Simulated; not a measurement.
**Simulated STM of Ag(110)-(1x3)-O, hollow site**

Aim: Tersoff-Hamann images and vacuum spectra of Ag(110)-(1x3)-O, hollow site.

Program: an electronic-structure code. Level of theory: plane-wave DFT, PBEsol, built-in PAW, in the first sound run; inputs show where later runs differ. Results are calculated unless marked as measured.

Report form: the programs' logs are mostly left out.

## Step 1: The starting structure

The cell holds 16 atoms: 15 Ag and 1 O. Cell: a = 12.270 Å, b = 2.892 Å, c = 23.284 Å, α = 90.0°, β = 90.0°, γ = 90.0°. Vacuum lies along c.

## Step 2: Relaxation

The structure is relaxed first, because levels and dipoles at a surface follow the positions of the outer atoms.

File input.yaml:

```yaml
crystal:
  lattice:
    - [12.27, 0.0, 0.0]
    - [0.0, 2.8920667351, 0.0]
    - [0.0, 0.0, 23.2841334701]
  atoms:
    - { symbol: Ag, position: [0.0, 0.0, 0.3650554577] }
    - { symbol: Ag, position: [0.33333333, 0.0, 0.3650554577] }
    - { symbol: Ag, position: [0.66666667, 0.0, 0.3650554577] }
    - { symbol: Ag, position: [0.16666667, 0.5, 0.4271592662] }
    - { symbol: Ag, position: [0.5, 0.5, 0.4271592662] }
    - { symbol: Ag, position: [0.83333333, 0.5, 0.4271592662] }
    - { symbol: Ag, position: [0.0, 0.0, 0.4892630748] }
    - { symbol: Ag, position: [0.33333333, 0.0, 0.4892630748] }
    - { symbol: Ag, position: [0.66666667, 0.0, 0.4892630748] }
    - { symbol: Ag, position: [0.16666667, 0.5, 0.5513668833] }
    - { symbol: Ag, position: [0.5, 0.5, 0.5513668833] }
    - { symbol: Ag, position: [0.83333333, 0.5, 0.5513668833] }
    - { symbol: Ag, position: [0.0, 0.0, 0.6134706919] }
    - { symbol: Ag, position: [0.33333333, 0.0, 0.6134706919] }
    - { symbol: Ag, position: [0.66666667, 0.0, 0.6134706919] }
    - { symbol: O, position: [0.1666666667, 0.5, 0.6349445423] }
kpoints:
  mp_grid: { grid: [3, 10, 1] }
hamiltonian:
  xc: pbesol
scf:
  occupations: { method: fermi_dirac, width: 0.1 }
  convergence: { dr2_threshold: 1.0e-08 }
efield:
  axis: 3
  dipole_correction: true
  ramp_position: 0.97
  ramp_width: 0.06
relax:
  f_tol: 0.015
  max_steps: 90
  constraints: [{ sites: [0, 1, 2, 3, 4, 5] }]
output:
  write_potential: true
  write_density: true
  volumetric_format: npy
```

Run with:

```sh
$ dft run input.yaml --threads 4 --pin off --max-ram 12288MiB --backend cpu --events-out ev --progress --plain --runs-dir out
```

Wall time 5.2 min (4 threads of Arm Neoverse V1, shared host); peak memory 3.2 GiB; 20 min of CPU time.

This run has no spin polarisation although its electron count is odd.

Relaxation path:

| step | energy less that of the first step (eV) | largest force component (eV/Å) |
| --- | --- | --- |
| 1 | 0.0000 | 2.3329 |
| 2 | -0.3613 | 1.1173 |
| 3 | -0.4999 | 0.2678 |
| 4 | -0.5066 | 0.1963 |
| 5 | -0.5104 | 0.0099 |

The run keeps the 4 symmetry operations that it works with, so distortions that break them were not tested.

The atoms that moved most (Å):

| atom | dx | dy | dz | length |
| --- | --- | --- | --- | --- |
| Ag13 | 0.272 | 0.000 | 0.003 | 0.272 |
| Ag14 | -0.272 | 0.000 | 0.003 | 0.272 |
| Ag10 | 0.000 | 0.000 | -0.251 | 0.251 |
| Ag12 | 0.136 | 0.000 | 0.157 | 0.207 |
| Ag11 | -0.136 | 0.000 | 0.157 | 0.207 |
| Ag15 | 0.000 | 0.000 | -0.190 | 0.190 |
| Ag8 | 0.060 | 0.000 | -0.028 | 0.067 |
| Ag7 | -0.060 | 0.000 | -0.028 | 0.067 |

This step gave:

```yaml
energy_at_zero_smearing: -113386.8967 eV
work_function_upper_face: 5.042 eV
work_function_lower_face: 4.362 eV
dipole_along_the_normal: -0.1333 e·Å
step_between_the_vacuum_levels: 0.6797 eV
```

The relaxation took 5 steps and lowered the energy by 0.51 eV; the largest force on the free atoms ends at 0.0099 eV/Å.

The work function of the upper face is 5.04 eV.

## Step 3: Images and spectra

This step: plane-wave DFT, PBEsol, built-in PAW; Tersoff-Hamann images.

In the Tersoff-Hamann model the current follows the density of the states between the Fermi level and the bias, at the tip's place. That density is a faint tail, so the mesh is dense, empty bands are added and converged tightly, and narrow windows give the spectrum.

File input.yaml:

```yaml
crystal:
  lattice:
    - [12.27, 0.0, 0.0]
    - [0.0, 2.8920667351, 0.0]
    - [0.0, 0.0, 23.2841334701]
  atoms:
    - { symbol: Ag, position: [1.7e-09, 0.0, 0.3650554577] }
    - { symbol: Ag, position: [0.3333333317, 0.0, 0.3650554577] }
    - { symbol: Ag, position: [0.6666666667, 0.0, 0.3650554577] }
    - { symbol: Ag, position: [0.1666666667, 0.5, 0.4271592662] }
    - { symbol: Ag, position: [0.5000000017, 0.5, 0.4271592662] }
    - { symbol: Ag, position: [0.8333333317, 0.5, 0.4271592662] }
    - { symbol: Ag, position: [-0.0049249435, 0.0, 0.4880461375] }
    - { symbol: Ag, position: [0.3382582769, 0.0, 0.4880461375] }
    - { symbol: Ag, position: [0.6666666667, 0.0, 0.4884560279] }
    - { symbol: Ag, position: [0.1666666667, 0.5, 0.5405711849] }
    - { symbol: Ag, position: [0.4889551044, 0.5, 0.5580934463] }
    - { symbol: Ag, position: [0.8443782289, 0.5, 0.5580934463] }
    - { symbol: Ag, position: [0.0221910714, 0.0, 0.6135911382] }
    - { symbol: Ag, position: [0.311142262, 0.0, 0.6135911382] }
    - { symbol: Ag, position: [0.6666666667, 0.0, 0.6053224326] }
    - { symbol: O, position: [0.1666666667, 0.5, 0.6342676089] }
kpoints:
  mp_grid: { grid: [6, 20, 1] }
hamiltonian:
  xc: pbesol
scf:
  occupations: { method: fermi_dirac, width: 0.05 }
  convergence: { dr2_threshold: 1.0e-09 }
  n_extra_bands: 31
efield:
  axis: 3
  dipole_correction: true
  ramp_position: 0.97
  ramp_width: 0.06
output:
  band_densities:
    - { e_range: [-0.1, 0] }
    - { e_range: [-0.5, 0] }
    - { e_range: [-1.0, 0] }
    - { e_range: [0, 0.1] }
    - { e_range: [0, 0.5] }
    - { e_range: [0, 1.0] }
    - { e_range: [-2.0, -1.8] }
    - { e_range: [-1.8, -1.6] }
    - { e_range: [-1.6, -1.4] }
    - { e_range: [-1.4, -1.2] }
    - { e_range: [-1.2, -1.0] }
    - { e_range: [-1.0, -0.8] }
    - { e_range: [-0.8, -0.6] }
    - { e_range: [-0.6, -0.4] }
    - { e_range: [-0.4, -0.2] }
    - { e_range: [-0.2, 0.0] }
    - { e_range: [0.0, 0.2] }
    - { e_range: [0.2, 0.4] }
    - { e_range: [0.4, 0.6] }
    - { e_range: [0.6, 0.8] }
    - { e_range: [0.8, 1.0] }
    - { e_range: [1.0, 1.2] }
    - { e_range: [1.2, 1.4] }
    - { e_range: [1.4, 1.6] }
    - { e_range: [1.6, 1.8] }
    - { e_range: [1.8, 2.0] }
  band_residual_tolerance: 0.0001
  dos: { projected: true, e_range: [-5, 4] }
  write_potential: true
  write_density: true
  volumetric_format: npy
```

Wall time 6.2 min (4 threads); peak memory 7.3 GiB.

This step gave:

| Property | Result |
| --- | --- |
| energy at zero smearing | -113386.9507 eV |
| work function, upper face | 5.062 eV |
| work function, lower face | 4.366 eV |
| dipole along the normal | -0.1364 e·Å |
| decay constant at -0.1 V | 1.262 Å⁻¹ |
| decay constant at -0.5 V | 1.251 Å⁻¹ |
| decay constant at -1 V | 1.276 Å⁻¹ |
| decay constant at +0.1 V | 1.243 Å⁻¹ |
| decay constant at +0.5 V | 1.243 Å⁻¹ |
| decay constant at +1 V | 1.218 Å⁻¹ |
| step between the vacuum levels | 0.6958 eV |

Tip height over the top atom over a1 and a2. Constant current at the density 2.508e-06 e/Å^3, sample bias +0.1 V.

Ten even steps from '_' (2.82 Å) to '@' (3.15 Å):
```
@@%%**--..__..--**%%@@@@@@##++--....::------::....--++##@@@@
@@%%**--..__..--**%%@@@@@@##++--....::------::....--++##@@@@
@@%%**==..__..==**%%@@@@%%##==::....::------::....::==##%%@@
@@%%**==::..::==**%%@@@@%%##==::....::------::....::==##%%@@
@@%%**==::..::==**%%@@@@%%##==::....::::--::::....::==##%%@@
@@%%**==::..::==**%%@@@@%%**==::....::::--::::....::==**%%@@
@@%%**==::::::==**%%@@@@%%**==::....::::::::::....::==**%%@@
@@%%**==::::::==**%%@@@@%%**==::....::::::::::....::==**%%@@
@@%%**==--::--==**%%@@@@%%**==::....::::::::::....::==**%%@@
@@%%**==--::--==**%%@@@@%%**==::......::::::......::==**%%@@
@@%%**==--::--==**%%@@@@%%**==::....::::::::::....::==**%%@@
@@%%**==::::::==**%%@@@@%%**==::....::::::::::....::==**%%@@
@@%%**==::::::==**%%@@@@%%**==::....::::::::::....::==**%%@@
@@%%**==::..::==**%%@@@@%%**==::....::::--::::....::==**%%@@
@@%%**==::..::==**%%@@@@%%##==::....::::--::::....::==##%%@@
@@%%**==::..::==**%%@@@@%%##==::....::------::....::==##%%@@
@@%%**==..__..==**%%@@@@%%##==::....::------::....::==##%%@@
@@%%**--..__..--**%%@@@@@@##++--....::------::....--++##@@@@
@@%%**--..__..--**%%@@@@@@##++--....::------::....--++##@@@@
@@%%**--..__..--**%%@@@@@@##++--....::------::....--++##@@@@
```
Columns: a1 from 0 to 0.967; rows upwards: a2 from 0 to 0.95.

Tip height over the top atom over a1 and a2. Constant current at the density 1.260e-05 e/Å^3, sample bias +0.5 V.

Ten even steps from '_' (2.79 Å) to '@' (3.10 Å):
```
@@%%**--..__..--**%%@@@@%%##++--==**##@@@@@@##**==--++##%%@@
@@%%**==..__..==**%%@@@@%%**==--==++##@@@@@@##++==--==**%%@@
@@%%**==::..::==**%%@@@@%%**==--==++##@@@@@@##++==--==**%%@@
@@%%**==::::::==**%%@@@@%%**==--==++##@@@@@@##++==--==**%%@@
@@%%**++--::--++**%%@@@@%%**==--==++##@@@@@@##++==--==**%%@@
@@%%##++------++##%%@@@@%%**==----++##%%@@%%##++----==**%%@@
@@%%##++==--==++##%%@@@@%%**==----++##%%@@%%##++----==**%%@@
@@%%##++======++##%%@@@@##**==----++##%%@@%%##++----==**##@@
@@%%##++======++##%%@@@@##**==----++##%%@@%%##++----==**##@@
@@%%##**++==++**##%%@@%%##**==----++##%%@@%%##++----==**##%%
@@%%##++======++##%%@@@@##**==----++##%%@@%%##++----==**##@@
@@%%##++======++##%%@@@@##**==----++##%%@@%%##++----==**##@@
@@%%##++==--==++##%%@@@@%%**==----++##%%@@%%##++----==**%%@@
@@%%##++------++##%%@@@@%%**==----++##%%@@%%##++----==**%%@@
@@%%**++--::--++**%%@@@@%%**==--==++##@@@@@@##++==--==**%%@@
@@%%**==::::::==**%%@@@@%%**==--==++##@@@@@@##++==--==**%%@@
@@%%**==::..::==**%%@@@@%%**==--==++##@@@@@@##++==--==**%%@@
@@%%**==..__..==**%%@@@@%%**==--==++##@@@@@@##++==--==**%%@@
@@%%**--..__..--**%%@@@@%%##++--==**##@@@@@@##**==--++##%%@@
@@%%**--..__..--**%%@@@@%%##++--==**##@@@@@@##**==--++##%%@@
```
Columns: a1 from 0 to 0.967; rows upwards: a2 from 0 to 0.95.

Tip height over the top atom over a1 and a2. Constant current at the density 3.062e-07 e/Å^3, sample bias +0.5 V.

Ten even steps from '_' (4.42 Å) to '@' (4.57 Å):
```
@@%%##==::..::==##%%@@@@%%++::____..--==++==--..____::++%%@@
@@@@##==::..::==##@@@@@@%%++::____..--==++==--..____::++%%@@
@@@@##==::..::==##@@@@@@%%++::____..--==++==--..____::++%%@@
@@@@##==::::::==##@@@@@@%%++::____..--==++==--..____::++%%@@
@@@@##++--::--++##@@@@@@##++::____..--==++==--..____::++##@@
@@@@##++--::--++##@@@@@@##++::____..--==++==--..____::++##@@
@@@@##++--::--++##@@@@@@##++::____..--==++==--..____::++##@@
@@@@##++------++##@@@@@@##++::____..--==++==--..____::++##@@
@@@@##++------++##@@@@@@##++::____..--==++==--..____::++##@@
@@@@##++------++##@@@@@@##++::____..--==++==--..____::++##@@
@@@@##++------++##@@@@@@##++::____..--==++==--..____::++##@@
@@@@##++------++##@@@@@@##++::____..--==++==--..____::++##@@
@@@@##++--::--++##@@@@@@##++::____..--==++==--..____::++##@@
@@@@##++--::--++##@@@@@@##++::____..--==++==--..____::++##@@
@@@@##++--::--++##@@@@@@##++::____..--==++==--..____::++##@@
@@@@##==::::::==##@@@@@@%%++::____..--==++==--..____::++%%@@
@@@@##==::..::==##@@@@@@%%++::____..--==++==--..____::++%%@@
@@@@##==::..::==##@@@@@@%%++::____..--==++==--..____::++%%@@
@@%%##==::..::==##%%@@@@%%++::____..--==++==--..____::++%%@@
@@%%##==::..::==##%%@@@@%%++::..__..--==++==--..__..::++%%@@
```
Columns: a1 from 0 to 0.967; rows upwards: a2 from 0 to 0.95.

Tip height over the top atom over a1 and a2. Constant current at the density 9.912e-07 e/Å^3, sample bias -1 V.

Values in Å, 12 rows by 16 columns, each cell a mean:
```
4.56 4.60 4.62 4.62 4.59 4.55 4.49 4.42 4.39 4.40 4.43 4.43 4.40 4.39 4.43 4.50
4.56 4.60 4.62 4.62 4.59 4.55 4.49 4.42 4.38 4.40 4.43 4.43 4.40 4.39 4.43 4.50
4.56 4.60 4.63 4.62 4.60 4.55 4.49 4.42 4.38 4.40 4.43 4.43 4.40 4.39 4.43 4.50
4.56 4.61 4.63 4.63 4.60 4.55 4.49 4.42 4.38 4.40 4.43 4.43 4.40 4.38 4.42 4.49
4.56 4.61 4.64 4.63 4.60 4.55 4.48 4.42 4.38 4.40 4.43 4.43 4.40 4.38 4.42 4.49
4.56 4.61 4.64 4.63 4.60 4.55 4.48 4.41 4.38 4.40 4.43 4.42 4.40 4.38 4.42 4.49
4.56 4.61 4.64 4.63 4.60 4.55 4.48 4.41 4.38 4.40 4.43 4.43 4.40 4.38 4.42 4.49
4.56 4.61 4.63 4.63 4.60 4.55 4.49 4.42 4.38 4.40 4.43 4.43 4.40 4.38 4.42 4.49
4.56 4.60 4.63 4.63 4.60 4.55 4.49 4.42 4.38 4.40 4.43 4.43 4.40 4.39 4.42 4.49
4.56 4.60 4.62 4.62 4.60 4.55 4.49 4.42 4.38 4.40 4.43 4.43 4.40 4.39 4.43 4.50
4.56 4.60 4.62 4.62 4.59 4.55 4.49 4.42 4.39 4.40 4.43 4.43 4.40 4.39 4.43 4.50
4.56 4.60 4.62 4.62 4.59 4.55 4.49 4.42 4.39 4.40 4.43 4.43 4.40 4.39 4.43 4.50
```
Columns: a1 from 0 to 0.967; rows upwards: a2 from 0 to 0.95.

Density over a1 and a2. Constant height 4.5 Å over the top atom, sample bias -0.5 V.

Ten even steps from '_' (3.10 × 1e-7 e/Å³) to '@' (5.29 × 1e-7 e/Å³):
```
%%@@@@@@@@%%@@@@@@@@%%##++--::__________..__________::--++##
%%@@@@@@@@@@@@@@@@@@%%##++--::__________..__________::--++##
%%@@@@@@@@@@@@@@@@@@%%##++--::______________________::--++##
%%@@@@@@@@@@@@@@@@@@%%##++--::______________________::--++##
%%@@@@@@@@@@@@@@@@@@%%##++--::______________________::--++##
%%@@@@@@@@@@@@@@@@@@%%##++--::______________________::--++##
%%@@@@@@@@@@@@@@@@@@%%##++--..______________________..--++##
%%@@@@@@@@@@@@@@@@@@%%##++--..______________________..--++##
%%@@@@@@@@@@@@@@@@@@%%##++--..______________________..--++##
%%@@@@@@@@@@@@@@@@@@%%##++--..______________________..--++##
%%@@@@@@@@@@@@@@@@@@%%##++--..______________________..--++##
%%@@@@@@@@@@@@@@@@@@%%##++--..______________________..--++##
%%@@@@@@@@@@@@@@@@@@%%##++--..______________________..--++##
%%@@@@@@@@@@@@@@@@@@%%##++--::______________________::--++##
%%@@@@@@@@@@@@@@@@@@%%##++--::______________________::--++##
%%@@@@@@@@@@@@@@@@@@%%##++--::______________________::--++##
%%@@@@@@@@@@@@@@@@@@%%##++--::______________________::--++##
%%@@@@@@@@@@@@@@@@@@%%##++--::__________..__________::--++##
%%@@@@@@@@%%@@@@@@@@%%##++--::__________..__________::--++##
%%@@@@@@@@%%@@@@@@@@%%##++--::__________..__________::--++##
```
Columns: a1 from 0 to 0.967; rows upwards: a2 from 0 to 0.95.

Table of local density of states 4 A over the top atom by energy, zero at the Fermi level; values in e/(Å³ eV):

| energy (eV) | mean over the cell | over O (atom 16) | over Ag (atom 13) |
| --- | --- | --- | --- |
| -1.90 | 4.2e-7 | 2.2e-7 | 7.9e-7 |
| -1.70 | 5.4e-7 | 2.6e-7 | 8.9e-7 |
| -1.50 | 5.0e-7 | 4.5e-7 | 8.0e-7 |
| -1.30 | 1.2e-6 | 1.8e-6 | 1.5e-6 |
| -1.10 | 4.0e-6 | 6.1e-6 | 3.6e-6 |
| -0.90 | 4.7e-6 | 7.0e-6 | 4.5e-6 |
| -0.70 | 3.7e-6 | 7.6e-6 | 3.9e-6 |
| -0.50 | 3.2e-6 | 4.9e-6 | 3.8e-6 |
| -0.30 | 4.2e-6 | 5.6e-6 | 5.4e-6 |
| -0.10 | 2.0e-6 | 2.5e-6 | 2.4e-6 |
| -0.05 | 3.0e-6 | 2.9e-6 | 3.1e-6 |
| 0.05 | 2.1e-6 | 1.9e-6 | 2.9e-6 |
| 0.10 | 1.7e-6 | 1.9e-6 | 2.1e-6 |
| 0.30 | 2.8e-6 | 2.3e-6 | 3.6e-6 |
| 0.50 | 1.4e-6 | 1.4e-6 | 1.5e-6 |
| 0.70 | 1.8e-6 | 1.8e-6 | 2.3e-6 |
| 0.90 | 3.4e-6 | 4.7e-6 | 4.3e-6 |
| 1.10 | 2.5e-5 | 5.0e-6 | 1.1e-5 |
| 1.30 | 1.9e-5 | 2.8e-6 | 9.2e-6 |
| 1.50 | 1.0e-5 | 3.7e-6 | 5.4e-6 |
| 1.70 | 2.2e-5 | 8.1e-6 | 1.9e-5 |
| 1.90 | 1.9e-5 | 6.7e-6 | 2.2e-5 |

(Part 1 of 2 ends here.)

[Logs are printed without paths, hosts, clocks, repeated set-up lines and the standing remarks that a program may print on its own settings, such as how far it seeks lower states.]

[Hosts, paths, dates, database ids (printed as entryN), source tags and the programs' standing remarks are cut or masked in the printed files.]
